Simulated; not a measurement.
## Minibands of GeI2/CdI2 superlattices

Wanted: band edges and complex bands along the stacking of GeI2/CdI2. The crystals are GeI2 1T layers and CdI2 1T layers, on a common net of side 4.28 Å (+0.7 % and +0.0 % against typed lattice constants near PBE's). Layer spacings come from each crystal relaxed along the normal on that net, and the joins take the mean spacing. The stacks are then relaxed. The first steps treat the bulk crystals alone.

Program: an electronic-structure code. Level of theory: PBE+D3(BJ) DFT, plane waves, PAW files, in the first sound run; inputs show where later runs differ. Results are calculated unless marked as measured.

Report form: the programs' logs are mostly left out.

## (1) Set-up

The structure is trigonal, space group P-3m1 (No. 164). The conventional cell has a = 4.280 Å, b = 4.280 Å, c = 6.840 Å, α = 90.00°, β = 90.00°, γ = 120.00°. I has 3 Ge at 3.06 Å nearest. Nearest to Ge lie 6 I at 3.06 Å. Farther neighbours and most contacts between anions are not listed.

Coordinates:

```cif
data_structure
_symmetry_space_group_name_H-M 'P 1'
_symmetry_Int_Tables_number 1
_cell_length_a 4.2800
_cell_length_b 4.2800
_cell_length_c 6.8400
_cell_angle_alpha 90.000
_cell_angle_beta 90.000
_cell_angle_gamma 120.000
_cell_volume 108.51
loop_
_atom_site_label
_atom_site_type_symbol
_atom_site_fract_x
_atom_site_fract_y
_atom_site_fract_z
_atom_site_occupancy
I1 I 0.33333 0.66667 0.00000 1
Ge2 Ge 0.00000 0.00000 0.26316 1
I3 I 0.66667 0.33333 0.52632 1
```

## (2) Relaxing along the normal, strain 0.0071, crystal GeI2 1T layers

The crystal is held to the common net and relaxed along the normal.

input.yaml

```yaml
crystal:
  lattice:
    - [4.28, 0.0, 0.0]
    - [-2.14, 3.7065887282, 0.0]
    - [0.0, 0.0, 6.84]
  atoms:
    - { symbol: I, position: [0.3333333333, 0.6666666667, 0.0] }
    - { symbol: Ge, position: [0.0, 0.0, 0.2631578947] }
    - { symbol: I, position: [0.6666666667, 0.3333333333, 0.5263157895] }
kpoints:
  mp_grid: { grid: [6, 6, 4] }
scf:
  occupations: { method: fixed }
  max_iter: 120
hamiltonian:
  xc: pbe
  dispersion: d3bj
output: {}
relax:
  f_tol: 0.01
  max_steps: 40
  cell: { fix: [a, b, angles] }
```

The run is started by

```
> dft run input.yaml --threads 4 --pin off --max-ram 10240MiB --backend cpu --events-out ev --progress --plain --runs-dir out
```

Elapsed: 4.8 s, on 4 threads of Arm Neoverse V2, shared host; peak memory 0.44 GiB; 17 s of CPU time.

The steps of the relaxation:

| step | energy less that of the first step (eV) | largest force component (eV/Å) | pressure (GPa) | volume (Å³) |
| --- | --- | --- | --- | --- |
| 1 | 0.0000 | 0.3218 | -1.46 | 108.51 |
| 2 | -0.0154 | 0.1735 | -0.10 | 109.10 |
| 3 | -0.0233 | 0.0070 | -0.56 | 108.11 |
| 4 | -0.0237 | 0.0074 | -0.51 | 107.62 |
| 5 | -0.0238 | 0.0002 | -0.45 | 107.29 |
| 6* | -0.0237 | 0.0002 | -0.45 | 107.29 |

Relaxation steps marked * repeat the geometry before them on a plane-wave basis chosen anew for their cell, so energy and pressure can jump there.

The run keeps the 12 symmetry operations that it works with, so distortions that break them were not tested.

| conventional cell, symmetrised | before | after | change |
| --- | --- | --- | --- |
| a (Å) | 4.280 | 4.280 | +0.0 % |
| b (Å) | 4.280 | 4.280 | +0.0 % |
| c (Å) | 6.840 | 6.763 | -1.1 % |
| volume (Å³/atom) | 36.17 | 35.76 | -1.1 % |

The atoms that moved most (Å, as changes of fractional coordinates times the final cell):

| atom | dx | dy | dz | length |
| --- | --- | --- | --- | --- |
| I3 | 0.000 | 0.000 | -0.055 | 0.055 |
| I1 | 0.000 | 0.000 | 0.055 | 0.055 |

The relaxed structure:

```xyz
3
Lattice="4.2800 0.0000 0.0000 -2.1400 3.7066 0.0000 0.0000 0.0000 6.7633" Properties=species:S:1:pos:R:3 pbc="T T T"
I     0.0000    2.4711    0.0549
Ge    0.0000    0.0000    1.7798
I     2.1400    1.2355    3.5048
```

This step gave:

| Quantity | Value |
| --- | --- |
| free energy | -19322.6963 eV |
| Fermi energy | 5.633 eV |
| pressure | -0.4539 GPa |

The relaxation ends with a largest force component of 2.3e-4 eV/Å.

## (3) Band edges, strain 0.0071, crystal GeI2 1T layers

This step: PBE DFT, plane waves, PAW files.

The band edges of this cell are searched, off the mesh as well.

input.yaml

```yaml
crystal:
  lattice:
    - [4.28, 0.0, 0.0]
    - [-2.14, 3.7065887282, 0.0]
    - [0.0, 0.0, 6.7632677568]
  atoms:
    - { symbol: I, position: [0.3333333333, 0.6666666667, 0.0081103766] }
    - { symbol: Ge, position: [0.0, 0.0, 0.2631578947] }
    - { symbol: I, position: [0.6666666667, 0.3333333333, 0.5182054129] }
kpoints:
  mp_grid: { grid: [8, 8, 4] }
  band_path: { path: [VBM, CBM], npoints: 24 }
scf:
  occupations: { method: fixed }
  max_iter: 120
hamiltonian:
  xc: pbe
output:
  eigenvalues: true
checkpoint:
  write: GeI2.run
  compress: false
  write_wavefunctions: false
```

Wall time 5.5 s (4 threads); peak memory 0.42 GiB; 20 s of CPU time.

This step gave:

```yaml
free_energy: -19321.8018 eV
fermi_energy: 5.595 eV
gap_on_the_k_mesh: 1.908 eV
gap_on_path: 1.867 eV, by band count; negative where bands overlap
edge_places_on_path: 0, 0.4062 1/A along the path
```

Electronic bands along the path, in eV, zero at the Fermi level (highest filled level under fixed occupations); # counts the bands kept:

| point | #3 | #4 | #5 | #6 | #7 | #8 | #9 | #10 |
| --- | --- | --- | --- | --- | --- | --- | --- | --- |
| VBM | -2.03 | -1.78 | -0.87 | -0.78 | 0.04 | 2.32 | 2.89 | 3.18 |
| halfway | -1.49 | -1.43 | -1.17 | -0.82 | 0.00 | 2.18 | 2.65 | 2.85 |
| CBM | -1.25 | -1.25 | -0.88 | -0.88 | 0.00 | 1.91 | 2.54 | 2.54 |

The searched edges give 1.87 eV, under the 1.91 eV of the mesh, which misses an edge.

## (4) Relaxing along the normal, strain 0, crystal CdI2 1T layers

This step: PBE+D3(BJ) DFT, plane waves, PAW files.

System of this step: CdI2. It takes space group P-3m1 (No. 164, trigonal). The conventional cell has a = 4.280 Å, b = 4.280 Å, c = 6.860 Å, α = 90.00°, β = 90.00°, γ = 120.00°. I has 3 Cd at 3.01 Å nearest. Nearest to Cd lie 6 I at 3.01 Å. Farther neighbours and most contacts between anions are not listed.

input.yaml

```yaml
crystal:
  lattice:
    - [4.28, 0.0, 0.0]
    - [-2.14, 3.7065887282, 0.0]
    - [0.0, 0.0, 6.86]
  atoms:
    - { symbol: I, position: [0.3333333333, 0.6666666667, 0.0] }
    - { symbol: Cd, position: [0.0, 0.0, 0.250728863] }
    - { symbol: I, position: [0.6666666667, 0.3333333333, 0.5014577259] }
kpoints:
  mp_grid: { grid: [6, 6, 4] }
scf:
  occupations: { method: fixed }
  max_iter: 120
hamiltonian:
  xc: pbe
  dispersion: d3bj
output: {}
relax:
  f_tol: 0.01
  max_steps: 40
  cell: { fix: [a, b, angles] }
```

Wall time 3.3 s (4 threads); peak memory 0.45 GiB; 12 s of CPU time.

Relaxation path:

| step | energy less that of the first step (eV) | largest force component (eV/Å) | pressure (GPa) | volume (Å³) |
| --- | --- | --- | --- | --- |
| 1 | 0.0000 | 0.0111 | -0.45 | 108.83 |
| 2 | -0.0009 | 0.0022 | -0.36 | 108.11 |
| 3 | -0.0013 | 0.0079 | -0.29 | 107.37 |
| 4* | -0.0010 | 0.0079 | -0.29 | 107.37 |

Relaxation steps marked * repeat the geometry before them on a plane-wave basis chosen anew for their cell, so energy and pressure can jump there.

The run keeps the 12 symmetry operations that it works with, so distortions that break them were not tested.

| conventional cell, symmetrised | before | after | change |
| --- | --- | --- | --- |
| a (Å) | 4.280 | 4.280 | +0.0 % |
| b (Å) | 4.280 | 4.280 | +0.0 % |
| c (Å) | 6.860 | 6.768 | -1.3 % |
| volume (Å³/atom) | 36.28 | 35.79 | -1.3 % |

The atoms that moved most (Å, as changes of fractional coordinates times the final cell):

| atom | dx | dy | dz | length |
| --- | --- | --- | --- | --- |
| I1 | 0.000 | 0.000 | -0.017 | 0.017 |
| I3 | 0.000 | 0.000 | 0.017 | 0.017 |

The relaxed structure:

```xyz
3
Lattice="4.2800 0.0000 0.0000 -2.1400 3.7066 0.0000 0.0000 0.0000 6.7680" Properties=species:S:1:pos:R:3 pbc="T T T"
I     0.0000    2.4711   -0.0171
Cd    0.0000    0.0000    1.6969
I     2.1400    1.2355    3.4109
```

Numbers from this step:

```yaml
free_energy: -23282.9865 eV
fermi_energy: 6.166 eV
pressure: -0.2917 GPa
```

The relaxation ends with a largest force component of 0.0079 eV/Å.

## (5) The bulk crystal and its band edges, strain 0, crystal CdI2 1T layers

This step: PBE DFT, plane waves, PAW files.

The band edges of the next crystal.

input.yaml

```yaml
crystal:
  lattice:
    - [4.28, 0.0, 0.0]
    - [-2.14, 3.7065887282, 0.0]
    - [0.0, 0.0, 6.7680452207]
  atoms:
    - { symbol: I, position: [0.3333333333, 0.6666666667, -0.0025194604] }
    - { symbol: Cd, position: [0.0, 0.0, 0.250728863] }
    - { symbol: I, position: [0.6666666667, 0.3333333333, 0.5039771863] }
kpoints:
  mp_grid: { grid: [8, 8, 4] }
  band_path: { path: [VBM, CBM], npoints: 24 }
scf:
  occupations: { method: fixed }
  max_iter: 120
hamiltonian:
  xc: pbe
output:
  eigenvalues: true
checkpoint:
  write: CdI2.run
  compress: false
  write_wavefunctions: false
```

Elapsed: 6.9 s, on 4 threads; peak memory 0.43 GiB.

Numbers from this step:

| Quantity | Value |
| --- | --- |
| free energy | -23281.9944 eV |
| Fermi energy | 6.180 eV |
| gap on the k-mesh | 2.377 eV |
| gap on path | 2.303 eV, by band count; negative where bands overlap |
| edge places on path | 0, 0.6515 1/A along the path |

The electronic bands at the labelled points (eV, zero at the Fermi level (highest filled level under fixed occupations); # counts the bands kept):

| point | #8 | #9 | #10 | #11 | #12 | #13 | #14 | #15 |
| --- | --- | --- | --- | --- | --- | --- | --- | --- |
| VBM | -0.97 | -0.31 | -0.26 | 0.02 | 3.08 | 5.11 | 5.67 | 6.55 |
| halfway | -1.66 | -1.06 | -0.48 | -0.16 | 2.88 | 5.38 | 6.73 | 7.01 |
| CBM | -1.31 | -1.29 | -0.54 | -0.40 | 2.33 | 5.11 | 6.26 | 6.79 |

The searched edges give 2.30 eV, under the 2.38 eV of the mesh, which misses an edge.

## (6) Relaxing the interfaces, stack GeI2 3 / CdI2 3, atomic layers of each crystal 3×3

This step: PBE+D3(BJ) DFT, plane waves, PAW files.

System of this step: GeI2 (3) / CdI2 (3). The cell holds 6 atoms: 4 I, 1 Ge and 1 Cd. Cell: a = 4.280 Å, b = 4.280 Å, c = 13.531 Å, α = 90.0°, β = 90.0°, γ = 120.0°. Regions: 0: GeI2, 3 atoms (2 I and 1 Ge); 1: CdI2, 3 atoms (2 I and 1 Cd). The structure's axis is c.

The stack is relaxed at a fixed cell, since the spacings at the joins were only estimated. The total length stays as laid.

input.yaml

```yaml
crystal:
  lattice:
    - [4.28, 0.0, 0.0]
    - [-2.14, 3.7065887282, 0.0]
    - [0.0, 0.0, 13.5313129775]
  atoms:
    - { symbol: I, position: [0.3333333333, 0.6666666667, 0.0] }
    - { symbol: Ge, position: [0.0, 0.0, 0.1274787346] }
    - { symbol: I, position: [0.6666666667, 0.3333333333, 0.2549574692] }
    - { symbol: I, position: [0.3333333333, 0.6666666667, 0.5008098661] }
    - { symbol: Cd, position: [0.0, 0.0, 0.6274787346] }
    - { symbol: I, position: [0.6666666667, 0.3333333333, 0.7541476031] }
kpoints:
  mp_grid: { grid: [8, 8, 2] }
scf:
  occupations: { method: fixed }
  max_iter: 120
hamiltonian:
  xc: pbe
  dispersion: d3bj
output:
  eigenvalues: false
  forces: true
relax:
  f_tol: 0.02
  max_steps: 40
```

Run time: 3.2 s. Hardware: 4 threads; peak memory 0.72 GiB.

Hardly anything moved in the relaxation; the energy changed by under 0.2 meV an atom.

Numbers from this step:

- free energy: -42605.6854 eV
- Fermi energy: 6.060 eV

The largest force component on a free atom ends at 0.0065 eV/Å.

## (7) Band edges of the superlattice, atomic layers of each crystal 3×3

This step: PBE DFT, plane waves, PAW files.

The band edges of this cell are searched, off the mesh as well. The next step's energy window follows from its gap.

input.yaml, as its differences from that of step 6:

```diff
@@ -14,2 +14,3 @@
   mp_grid: { grid: [8, 8, 2] }
+  band_path: { path: [VBM, CBM], npoints: 24 }
 scf:
@@ -19,8 +20,7 @@
   xc: pbe
-  dispersion: d3bj
 output:
-  eigenvalues: false
-  forces: true
-relax:
-  f_tol: 0.02
-  max_steps: 40
+  eigenvalues: true
+  write_potential: true
+  write_density: true
+  volumetric_format: npy
+  elf: true
```

Wall time 22 s (4 threads); peak memory 0.74 GiB; 83 s of CPU time.

Numbers from this step:

```
free energy         : -42603.7964 eV
gap on the k-mesh   : 1.935 eV
gap on path         : 1.926 eV, by band count; negative where bands overlap
edge places on path : 0, 0.6590 1/A along the path
```

The electronic bands at the labelled points (eV, zero at the Fermi level (highest filled level under fixed occupations); v1 is the highest filled band, c1 the lowest empty one):

| point | v4 | v3 | v2 | v1 | c1 | c2 | c3 | c4 |
| --- | --- | --- | --- | --- | --- | --- | --- | --- |
| VBM | -0.79 | -0.71 | -0.55 | 0.01 | 2.48 | 2.83 | 2.92 | 3.05 |
| halfway | -0.93 | -0.70 | -0.64 | -0.44 | 2.49 | 2.98 | 3.39 | 3.72 |
| CBM | -1.04 | -0.91 | -0.78 | -0.68 | 1.93 | 3.03 | 3.57 | 4.01 |

Electrostatic potential energy in the ca plane at fractional y = 0.000, with atoms of Ge and Cd within 0.2 Å of it. With pseudopotentials it is smooth inside the atoms' cores, unlike the true potential.

Values in eV, 7 rows by 16 columns, each cell a mean:
```
  7 -16 -21   2  11  12  12  11   7 -14 -19   2  11  12  12  11
  9   2  -1   8  10  11  11  10   9   1  -2   7  10  11  11  10
  7   9   9   8   7  10  11   8   7   9   9   8   7  10  11   8
  6   9  10   7   6  10  11   7   6   9  10   7   6  10  11   7
  8   8   8   8   8  11  11   9   8   8   7   8   8  11  11   9
  9  -4  -9   6  10  11  11  11   8  -4  -8   6  10  11  12  11
  7 -18 -23   1  11  12  12  11   6 -17 -21   0  10  12  12  11
```
Columns run along c (13.5 Å; values clipped at the 3rd and 97th percentile), rows up along a (4.3 Å). Atoms in or near the plane, at fractional coordinates: Ge at (0.13, 0.00), Cd at (0.63, 0.00).

Valence density in the ca plane at fractional y = 0.000, with atoms of Ge and Cd within 0.2 Å of it. It is the smooth field of the valence electrons, not physical close to the nuclei.

Ten steps, logarithmic in the rise over the least value, from '0' (0 e/Å³) to '9' (35 e/Å³), each cell a mean:
```
00148852000000000000025886310000000000
00123421000000000000013554100000000000
00011110000000000000001221000000000000
00000000000000000000000000000000000000
11000000011000000011100000011100000001
11000000111100000011100000011110000001
11000000111000000011100000011100000001
10000000010000000001000000001000000000
00001100000000000000000111000000000000
00012211000000000000012442100000000000
00136641000000000000025775200000000000
00159962000000000000026887310000000000
```
Columns run along c (13.5 Å), rows up along a (4.3 Å). Atoms in or near the plane, at fractional coordinates: Ge at (0.13, 0.00), Cd at (0.63, 0.00).

ELF in the ca plane at fractional y = 0.000, with atoms of Ge and Cd within 0.2 Å of it. It is the smooth field of the valence electrons, not physical close to the nuclei.

Ten even steps from '0' (0.00) to '9' (0.84), each cell a mean:
```
13430024310000000000135886311000000000
12444344311100000011123554211110000001
33344443334320001344311222124432000134
75433333577741013677632111357764101467
87631125788862015888863112578886201588
88731026888872016888874113688887201688
88631126888872016888873113688886201688
87522224678752014788752112478875101478
54334433455531002455421111245653100255
22444444322210000122212443112221000112
13442134310000000001124675311000000000
13430024410000000000136996411000000000
```
Columns run along c (13.5 Å), rows up along a (4.3 Å). Atoms in or near the plane, at fractional coordinates: Ge at (0.13, 0.00), Cd at (0.63, 0.00).

The searched edges give 1.93 eV, against 1.93 eV on the mesh.

## (8) Minibands and complex bands along the stacking, atomic layers of each crystal 3×3, gap between the searched band edges 1.92636 eV

This step: PBE DFT, plane waves, PAW files; complex bands by layer matching along the plane's normal.

The whole cell is now the period, so open channels are minibands and Im kz is the decay through the stack.

input.yaml, as its differences from that of step 7:

```diff
@@ -14,3 +14,2 @@
   mp_grid: { grid: [8, 8, 2] }
-  band_path: { path: [VBM, CBM], npoints: 24 }
 scf:
@@ -22,5 +21,6 @@
   eigenvalues: true
-  write_potential: true
-  write_density: true
-  volumetric_format: npy
-  elf: true
+  transmission:
+    leads: [[0, 0]]
+    kpoints: [[0.0, 0.0], [0.0, -0.5]]
+    e_range: [-1.5, 3.43]
+    de: 0.07
```

It took 10 s on 4 threads; peak memory 0.81 GiB; 40 s of CPU time.

This step gave:

| Item | Value |
| --- | --- |
| decay constant at the filling level, zone centre | 0.2541 Å⁻¹ |
| decay constant at the filling level, slowest listed point | 0.247 Å⁻¹ |

Lower lead, k parallel (0, 0); values up to 1.332 1/Å, a degenerate pair printed once or twice; energies at which all values exceed this have no row. Table of Im kz of the slowest decaying states by energy, zero at the highest filled level on the SCF mesh:

| energy (eV) | decay 1 (Å⁻¹) | decay 2 (Å⁻¹) | decay 3 (Å⁻¹) | decay 4 (Å⁻¹) |
| --- | --- | --- | --- | --- |
| -1.50 | 0.0282 | 0.658 | 1.16 | 1.18 |
| -1.29 | 0.465 | 1.16 | 1.17 | 1.26 |
| -1.08 | 0.263 | 1.14 | 1.16 | 1.24 |
| -0.94 | 1.13 | 1.16 | 1.23 | - |
| -0.73 | 0.0905 | 1.11 | 1.15 | 1.21 |
| -0.52 | 0.162 | 1.10 | 1.14 | 1.19 |
| -0.31 | 0.368 | 1.08 | 1.13 | 1.17 |
| -0.10 | 0.0534 | 0.462 | 1.07 | 1.12 |
| -0.03 | 0.0988 | 0.482 | 1.07 | 1.12 |
| 0.04 | 0.128 | 0.500 | 1.07 | 1.12 |
| 0.25 | 0.184 | 0.539 | 1.06 | 1.09 |
| 0.46 | 0.219 | 0.564 | 1.06 | 1.07 |
| 0.67 | 0.241 | 0.580 | 1.01 | 1.08 |
| 0.88 | 0.252 | 0.588 | 0.966 | 1.06 |
| 1.02 | 0.255 | 0.591 | 0.936 | 1.06 |
| 1.23 | 0.249 | 0.590 | 0.895 | 1.04 |
| 1.44 | 0.231 | 0.585 | 0.858 | 1.03 |
| 1.65 | 0.196 | 0.575 | 0.824 | 1.01 |
| 1.86 | 0.121 | 0.559 | 0.794 | 0.997 |
| 2.00 | 0.544 | 0.775 | 0.987 | 1.11 |
| 2.21 | 0.105 | 0.515 | 0.747 | 0.971 |
| 2.42 | 0.120 | 0.467 | 0.720 | 0.954 |
| 2.63 | 0.0158 | 0.345 | 0.693 | 0.938 |
| 2.84 | 0.113 | 0.414 | 0.665 | 0.921 |
| 2.98 | 0.177 | 0.456 | 0.645 | 0.909 |
| 3.19 | 0.228 | 0.485 | 0.614 | 0.891 |
| 3.40 | 0.259 | 0.499 | 0.579 | 0.872 |

Lower lead, k parallel (0, -0.5); values up to 1.332 1/Å, a degenerate pair printed once or twice; energies at which all values exceed this have no row. Table of Im kz of the slowest decaying states by energy, zero at the highest filled level on the SCF mesh:

| energy (eV) | decay 1 (Å⁻¹) | decay 2 (Å⁻¹) | decay 3 (Å⁻¹) | decay 4 (Å⁻¹) |
| --- | --- | --- | --- | --- |
| -1.50 | 0.0844 | 0.190 | 1.12 | - |
| -1.29 | 0.0313 | 0.0559 | 0.156 | 1.09 |
| -1.08 | 0.102 | 1.06 | - | - |
| -0.94 | 0.114 | 0.122 | 1.04 | - |
| -0.73 | 0.0930 | 0.167 | 1.01 | - |
| -0.52 | 0.169 | 0.203 | 0.984 | - |
| -0.31 | 0.133 | 0.228 | 0.268 | 0.958 |
| -0.10 | 0.185 | 0.244 | 0.321 | 0.931 |
| -0.03 | 0.198 | 0.248 | 0.335 | 0.923 |
| 0.04 | 0.209 | 0.252 | 0.347 | 0.914 |
| 0.25 | 0.235 | 0.259 | 0.376 | 0.888 |
| 0.46 | 0.254 | 0.260 | 0.397 | 0.862 |
| 0.67 | 0.258 | 0.268 | 0.413 | 0.836 |
| 0.88 | 0.250 | 0.279 | 0.424 | 0.810 |
| 1.02 | 0.243 | 0.284 | 0.429 | 0.792 |
| 1.23 | 0.226 | 0.289 | 0.434 | 0.766 |
| 1.44 | 0.202 | 0.291 | 0.436 | 0.739 |
| 1.65 | 0.165 | 0.290 | 0.435 | 0.711 |
| 1.86 | 0.0927 | 0.286 | 0.431 | 0.683 |
| 2.00 | 0.281 | 0.427 | 0.663 | - |
| 2.21 | 0.0814 | 0.272 | 0.419 | 0.634 |
| 2.42 | 0.126 | 0.257 | 0.407 | 0.604 |
| 2.63 | 0.132 | 0.235 | 0.392 | 0.573 |
| 2.84 | 0.0911 | 0.208 | 0.371 | 0.542 |
| 2.98 | 0.190 | 0.354 | 0.520 | - |
| 3.19 | 0.152 | 0.165 | 0.317 | 0.489 |
| 3.40 | 0.134 | 0.200 | 0.251 | 0.459 |

At the listed wavevectors the last open channel is at -0.17 eV and the next at +2.00 eV on the grid. At +0.95 eV, the grid energy nearest the filling level (the middle of the gap on the SCF mesh), the slowest state at the listed wavevectors decays with κ = 0.247 Å⁻¹, its amplitude falling by e over 4.0 Å.

(Part 1 of 2 ends here.)

[Logs are printed without paths, hosts, clocks, repeated set-up lines and the standing remarks that a program may print on its own settings, such as how far it seeks lower states.]

[Hosts, paths, dates, database ids (printed as entryN), source tags and the programs' standing remarks are cut or masked in the printed files.]
